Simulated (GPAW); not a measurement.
```json
{"subject": "STM contrast on CrGe2N4 monolayer", "lattice_ang": [[2.9294, -0.0, 0.0], [-1.4647, 2.537, 0.0], [0.0, 0.0, 23.4752]], "atoms": [["N", 0.0, 0.0, 0.3408], ["Ge", 0.3333, 0.6667, 0.371], ["N", 0.3333, 0.6667, 0.4517], ["Cr", 1.0, 1.0, 0.5], ["N", 0.3333, 0.6667, 0.5483], ["Ge", 0.3333, 0.6667, 0.629], ["N", 0.0, 0.0, 0.6592]], "method": "GPAW, PAW setups; slab in vacuum (and 1 further level or step)", "program": "GPAW 26.7.0", "settings_of_one_run": "mode pw, cutoff 500 eV, PBE, k mesh (12, 12), fermi-dirac smearing, smearing width 0.05 eV, nbands 200, dipole on, probe 5.8 Å, height 4 Å, vac 8 Å, STM (-0.5, 0.5) V", "cost": "3 runs, 15 min in all on 1 thread of AMD EPYC 9R14 (Zen 4), shared host (the runs of this entry)", "notes": "This run has no spin polarisation, although Cr can carry a moment. The images are of Tersoff-Hamann type: an s-wave tip, no tip-sample forces, heights closer than in a microscope. The runs had no spin polarisation, so a magnetic state, which thin layers of d-metal atoms can have, wasn’t tested. The layer’s cell and atoms come from the relaxation; spin-orbit coupling and temperature are left out.", "results": {"work_function_upper_and_lower_face": "5.861 and 5.855 eV", "dipole_along_the_normal": "0.0014 e Å, near the numerical noise", "corrugation_at_minus_0p5_v": "0.200 Å as printed, 0.092 Å or less without short-wave noise"}}
```

[Logs are printed without paths, hosts, clocks, repeated set-up lines and the standing remarks that a program may print on its own settings, such as how far it seeks lower states.]

[Hosts, paths, dates, database ids (printed as entryN), source tags and the programs' standing remarks are cut or masked in the printed files.]
